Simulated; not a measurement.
# Simulated STM of Mg(0001)-c(4x2)-Fe surface alloy, part 2 of 2

Aim: Tersoff-Hamann images and vacuum spectra of Mg(0001)-c(4x2)-Fe surface alloy.

Plane-wave DFT, PBE-D3(BJ), built-in PAW (the session's first sound run).

So far, work function, upper face (eV): step 2 (relaxing the slab) 3.82.

**3. Band densities for the images (continued)**

Band density in the ca plane at fractional y = 0.500, with atoms of Mg and Fe within 0.2 Å of it.

Ten steps, logarithmic in the rise over the least value, from '0' (0.00 Å⁻³) to '9' (0.22 Å⁻³), each cell a mean:
```
00000000000000000000001111111000000000000000
00011000000000000000111233321000000000000000
00011100000000000111112467531000000000000000
00011110000000001111112489731000000000000000
00011100000000001111112489731000000000000000
00011100000000000111112467531000000000000000
00011000000000000000111233321000000000000000
00000000000000000000001111111000000000000000
00000000000000000000000111111000000000000000
00000000000000000000000011110000000000000000
00001000000000000111100000000000000000000000
00001100000000001111110000000000000000000000
00001110000010001111110000100000000000000000
00001100000000001111110000000000000000000000
00001000000000000111100000000000000000000000
00000000000000000000000011110000000000000000
00000000000000000000000111111000000000000000
```
Columns run along c (16.0 Å, from fractional 0.27 to 0.91 of the cell), rows up along a (6.4 Å). Atoms in or near the plane, at fractional coordinates: Mg at (0.44, 0.25), Mg at (0.44, 0.75), Mg at (0.65, 0.25), Fe at (0.63, 0.75).

Band density in the ca plane at fractional y = 0.500, with atoms of Mg and Fe within 0.2 Å of it.

Ten steps, logarithmic in the rise over the least value, from '0' (0.0 Å⁻³) to '9' (1.3 Å⁻³), each cell a mean:
```
00000000001111110000111111111000000000000000
00011100000000111111111233321000000000000000
00011110000000011111112466531000000000000000
00011111000010011111112489731000000000000000
00011111000010011111112489731000000000000000
00011110000000011111112466531000000000000000
00011100000000111111111233321000000000000000
00000000001111110000111111111000000000000000
00000000001111110000011111111100000000000000
00011000011100111111111111111100000000000000
00011111111000011111111000011100000000000000
00011111110000011111111000000100000000000000
00011111110010011111111000110000000000000000
00011111110000011111111000000100000000000000
00011111111000011111111000011100000000000000
00011000011111111111111111111100000000000000
00000000001111110000011111111100000000000000
```
Columns run along c (16.0 Å, from fractional 0.27 to 0.91 of the cell), rows up along a (6.4 Å). Atoms in or near the plane, at fractional coordinates: Mg at (0.44, 0.25), Mg at (0.44, 0.75), Mg at (0.65, 0.25), Fe at (0.63, 0.75).

By hand: a state at energy E under a flat barrier decays with κ = 0.512 √(barrier in eV) Å⁻¹. For the window at +0.05 V the mean barrier is 3.81 − (+0.03) = 3.78 eV, so κ = 1.00 Å⁻¹ for states at the zone centre; the fit gives 1.06 Å⁻¹. It is larger, as for states with momentum along the surface, which decay faster.

Over the biases and setpoints the corrugation runs from 0.10 to 0.41 Å.

**4. The same run with other settings**

A run with a changed input: it repeats the earlier run that gave the images with kpoints.mp_grid.grid from [10, 12, 1] to [3, 3, 1]; its output block differs too.

input.yaml reads:

```yaml
crystal:
  lattice:
    - [6.42, 0.0, 0.0]
    - [0.0, 5.5598830923, 0.0]
    - [0.0, 0.0, 25.11956]
  atoms:
    - { symbol: Mg, position: [0.0, 0.33333333, 0.3383817232] }
    - { symbol: Mg, position: [0.25, 0.83333333, 0.3383817232] }
    - { symbol: Mg, position: [0.5, 0.33333333, 0.3383817232] }
    - { symbol: Mg, position: [0.75, 0.83333333, 0.3383817232] }
    - { symbol: Mg, position: [0.0, 0.0, 0.4421462796] }
    - { symbol: Mg, position: [0.25, 0.5, 0.4421462796] }
    - { symbol: Mg, position: [0.5, 0.0, 0.4421462796] }
    - { symbol: Mg, position: [0.75, 0.5, 0.4421462796] }
    - { symbol: Mg, position: [-0.0038271749, 0.3357555435, 0.5454203971] }
    - { symbol: Mg, position: [0.25, 0.8354604365, 0.5440593073] }
    - { symbol: Mg, position: [0.5038271749, 0.3357555435, 0.5454203971] }
    - { symbol: Mg, position: [0.75, 0.8276451529, 0.5444797032] }
    - { symbol: Mg, position: [-0.0131158035, -0.0008431112, 0.6449344248] }
    - { symbol: Mg, position: [0.25, 0.5008248743, 0.6450755885] }
    - { symbol: Mg, position: [0.5131158035, -0.0008431112, 0.6449344248] }
    - { symbol: Fe, position: [0.75, 0.5040772485, 0.6284728451], spin: 3.0 }
magnetization:
  spin_polarized: true
kpoints:
  mp_grid: { grid: [3, 3, 1] }
hamiltonian:
  xc: pbe
  dispersion: d3bj
scf:
  occupations: { method: fermi_dirac, width: 0.05 }
  convergence: { dr2_threshold: 1.0e-09 }
  n_extra_bands: 31
efield:
  axis: 3
  dipole_correction: true
  ramp_position: 0.97
  ramp_width: 0.06
output:
  band_densities: [{ e_range: [-0.4, 0] }, { e_range: [0, 0.4] }]
  write_potential: true
  write_density: true
  volumetric_format: npy
```

Started as:

```console
$ dft run input.yaml --threads 4 --pin off --max-ram 12288MiB --backend cpu --events-out ev --progress --plain --runs-dir out
```

Elapsed: 28 s, on 4 threads of AMD EPYC 9R14 (Zen 4), shared host; peak memory 2.5 GiB.

```tsv
quantity	this run	earlier run	difference
work function, upper face (eV)	3.842	3.807	0.035
work function, lower face (eV)	3.803	3.768	0.035
dipole along the normal (e·Å)	-0.007755	-0.007735	-2.0e-5
total moment (μB)	2.887	2.602	0.29
decay constant at -0.4 V (Å⁻¹)	1.035	1.043	-0.0085
corrugation at -0.4 V, setpoint from 3.5 Å (Å)	0.2357	0.3286	-0.093
corrugation at -0.4 V, setpoint from 3.5 Å, polarised tip (Å)	0.2197	0.2802	-0.061
decay constant at +0.4 V (Å⁻¹)	1.006	1.014	-0.0081
corrugation at +0.4 V, setpoint from 3.5 Å (Å)	0.1526	0.1644	-0.012
```

What moves beyond 0.01 in its unit (for the dipole 0.5 % and 5e-5 e·Å, for corrugations under 0.1 Å a tenth of their size): total moment (+0.286 μB), corrugation at -0.4 V, setpoint from 3.5 Å (-0.0929 Å), corrugation at -0.4 V, setpoint from 3.5 Å, polarised tip (-0.0605 Å), work function, upper face (+0.0355 eV) and work function, lower face (+0.0354 eV), among others.

The change shows in the results, which are not taken further.

**5. A changed input: basis.xc_grid = 3**

Another changed input: it repeats the earlier run that gave the images with basis.xc_grid to 3; its output block differs too.

Changes to input.yaml since step 4:

```diff
@@ -25,3 +25,3 @@
 kpoints:
-  mp_grid: { grid: [3, 3, 1] }
+  mp_grid: { grid: [10, 12, 1] }
 hamiltonian:
@@ -43 +43,3 @@
   volumetric_format: npy
+basis:
+  xc_grid: 3
```

Elapsed: 4.1 min, on 4 threads; peak memory 8.6 GiB; 16 min of CPU time.

Numbers from this step:

* dipole along the normal: -0.007734 e·Å

Tip height over the top atom over a1 and a2. Constant current at the density 1.004e-04 e/Å^3, sample bias -0.4 V.

Ten even steps from '_' (3.28 Å) to '@' (3.61 Å):
```
##############################**********######
############################************######
##########################******************##
########################******++++++++********
**####################******++++====++++++****
**######%%%%%%%%######****++====----====++++**
**####%%%%%%%%%%%%####**++++==--::::::--==++**
**####%%%%@@@@%%%%%%##**++==--::......::--==++
**##%%%%@@@@@@@@%%%%##**++==::..____....--==++
**##%%@@@@@@@@@@@@%%##**++--::..______..::==++
**##%%@@@@@@@@@@@@%%##**++--::..______..::==++
**##%%@@@@@@@@@@@@%%##**++==::..______..--==++
**##%%@@@@@@@@@@@@%%##**++==--....__..::--==**
**##%%@@@@@@@@@@@@%%####**==--::::..::::==++**
####%%%%@@@@@@@@%%%%####**++==----::----==++**
####%%%%%%%%%%%%%%%%####**++++==----====++****
####%%%%%%%%%%%%%%%%####****++++======++++**##
######%%%%%%%%%%%%########****++++++++++****##
##########################****************####
############################************######
```
Columns: a1 from 0 to 0.978; rows upwards: a2 from 0 to 0.95.

Tip height over the top atom over a1 and a2. Constant current at the density 1.002e-04 e/Å^3, sample bias -0.4 V, tip polarisation 0.4 along the up spin.

Ten even steps from '_' (3.31 Å) to '@' (3.59 Å):
```
%%%%%%%%%%%%%%%%%%%%%%%%######################
##%%%%%%%%%%%%%%%%%%%%##########******########
####%%%%%%%%%%%%%%%%########**************####
######%%%%%%%%%%%%######******++++++++++****##
**####%%%%%%%%%%%%######**++++++======++++****
**####%%%%%%%%%%%%####**++++====------====++**
****##%%%%%%%%%%%%####**++==----::::::----==++
++**##%%%%@@@@@@%%####**++--::::......::--==++
++**##%%@@@@@@@@%%%%##**==--::..______..::--++
++**%%%%@@@@@@@@@@%%##**==--::..______..::--++
++##%%@@@@@@@@@@@@%%##**==--::________..::--++
**##%%@@@@@@@@@@@@%%##**++--::..______..::==++
**##%%@@@@@@@@@@@@%%##**++==::....__..::--==++
**##%%@@@@@@@@@@@@%%##**++==--::::..::::--==**
**##%%@@@@@@@@@@@@%%%%##**++==----::----==++**
##%%%%%%@@@@@@@@@@%%%%##**++++==========++****
##%%%%%%@@@@@@@@%%%%%%####**++++++++++++****##
##%%%%%%%%%%%%%%%%%%%%######****++++******####
%%%%%%%%%%%%%%%%%%%%%%%%######**********######
%%%%%%%%%%%%%%%%%%%%%%%%########****########%%
```
Columns: a1 from 0 to 0.978; rows upwards: a2 from 0 to 0.95.

Tip height over the top atom over a1 and a2. Constant current at the density 1.076e-04 e/Å^3, sample bias +0.4 V.

Ten even steps from '_' (3.40 Å) to '@' (3.57 Å):
```
%%@@@@@@@@@@@@@@@@@@@@%%%%##****++++++**####%%
%%%%@@@@@@@@@@@@@@@@%%%%####****++++++****####
##%%%%@@@@@@@@@@@@%%%%####**++++++++++++****##
**####%%%%%%@@%%%%####****++++==========++++**
++****##%%%%%%%%####**++======----------====++
==++****##########**++==----::::::::::::::--==
--==++**########**++==--::::............::::--
--==++++**####****++==--::....__________....::
::--==++********++++==--::..______________..::
--====++********++++==--::..____________....::
--==++++**********++==--::::..__________..::--
====++************++++==--::::..______..::::--
==++****************++++==--::::......::::--==
++********************++++==--::::::::::--==++
****################****++++==--::::----==++**
########################**++====------==++****
##%%%%%%%%%%%%%%%%%%%%####**++==========++**##
%%%%%%@@@@@@@@@@@@@@%%%%####**++======++**####
%%@@@@@@@@@@@@@@@@@@@@%%%%##**++++++++****##%%
%%@@@@@@@@@@@@@@@@@@@@%%%%##****++++++**####%%
```
Columns: a1 from 0 to 0.978; rows upwards: a2 from 0 to 0.95.

Tip height over the top atom over a1 and a2. Constant current at the density 1.106e-04 e/Å^3, sample bias +0.4 V, tip polarisation 0.4 along the up spin.

Ten even steps from '_' (3.39 Å) to '@' (3.58 Å):
```
%%%%@@@@@@@@@@@@@@@@%%%%##****++++==++++**####
##%%%%@@@@@@@@@@@@@@%%####**++++======++++**##
####%%%%@@@@@@@@@@%%%%##**++++==========++****
**####%%%%@@@@%%%%####**++++==--------====++++
++**####%%%%%%%%####**++====----::::::----====
==++**####%%%%%%##**++==----::::......::::--==
--==++**##########**++==--::..............::--
--==++**########**++==--::....__________....::
--==++**########**++==--::..______________..::
--==++**########**++==--::..______________..::
--==++**########**++==--::....__________....::
--==++**########****++==--::..__________..::--
==++****##########**++==--::....____....::----
++++**############****++==--::........::::--==
++**######%%%%%%####**++++==--::::..::::--==++
**####%%%%%%%%%%%%####**++====--::::::--==++**
####%%%%%%%%%%%%%%%%####**++====------==++++**
##%%%%@@@@@@@@@@@@%%%%####**++==========++**##
%%%%@@@@@@@@@@@@@@@@%%%%##**++++======++****##
%%%%@@@@@@@@@@@@@@@@@@%%##****++====++++**####
```
Columns: a1 from 0 to 0.978; rows upwards: a2 from 0 to 0.95.

```tsv
quantity	this run	earlier run	difference
work function, upper face (eV)	3.807	3.807	-9.5e-6
work function, lower face (eV)	3.768	3.768	-3.7e-6
dipole along the normal (e·Å)	-0.007734	-0.007735	1.1e-6
total moment (μB)	2.602	2.602	-2.0e-6
decay constant at -0.4 V (Å⁻¹)	1.043	1.043	-1.4e-4
corrugation at -0.4 V, setpoint from 3.5 Å (Å)	0.3287	0.3286	9.1e-5
corrugation at -0.4 V, setpoint from 3.5 Å, polarised tip (Å)	0.2801	0.2802	-7.4e-5
decay constant at +0.4 V (Å⁻¹)	1.014	1.014	-1.3e-4
corrugation at +0.4 V, setpoint from 3.5 Å (Å)	0.1642	0.1644	-2.4e-4
```

Nothing in the table moves by 0.01 in its unit (for the dipole 0.5 % and 5e-5 e·Å).

**6. Results**

```yaml
work_function: 3.81 eV
filled_states_sample_bias_minus_0p05_v_setpoint_the_mean_density_at_3p5_a: corrugation 0.41 Å, highest 1.6 Å off the nearest upper atom (Mg)
filled_states_sample_bias_minus_0p4_v_setpoint_the_mean_density_at_3p5_a: corrugation 0.33 Å, highest over Mg
filled_states_sample_bias_minus_1p2_v_setpoint_the_mean_density_at_3p5_a: corrugation 0.32 Å, highest 1.1 Å off the nearest upper atom (Mg)
empty_states_sample_bias_plus_0p05_v_setpoint_the_mean_density_at_3p5_a: corrugation 0.21 Å, highest over Mg
empty_states_sample_bias_plus_0p4_v_setpoint_the_mean_density_at_3p5_a: corrugation 0.16 Å, highest 1.7 Å off the nearest upper atom (Mg)
empty_states_sample_bias_plus_1p2_v_setpoint_the_mean_density_at_3p5_a: corrugation 0.10 Å, highest 1.7 Å off the nearest upper atom (Mg)
```

**Reading.** The bright spots lie over a site between the upper atoms or, by bias and height, over Mg in the filled states and over Mg or, by bias and height, over a site between the upper atoms in the empty states, with corrugations from 0.10 to 0.41 Å. Between 3 and 5 Å the density falls as exp(−2κz) with κ from 0.99 to 1.06 Å⁻¹, so the current drops by a factor of 7.2 to 8.4 per ångström. A spin-polarised tip changes the corrugation; over all biases run the largest change is from 0.41 to 0.32 Å. Windows of 0.1 eV or less hold few states of the mesh, so their images are sensitive to sampling. The Tersoff-Hamann model takes an s-wave tip and leaves out forces between tip and sample. The in-plane cell was held at the value typed in, not relaxed. The magnetic order is the one reached from the typed start; other orders were not compared.

[Logs are printed without paths, hosts, clocks, repeated set-up lines and the standing remarks that a program may print on its own settings, such as how far it seeks lower states.]

[Hosts, paths, dates, database ids (printed as entryN), source tags and the programs' standing remarks are cut or masked in the printed files.]
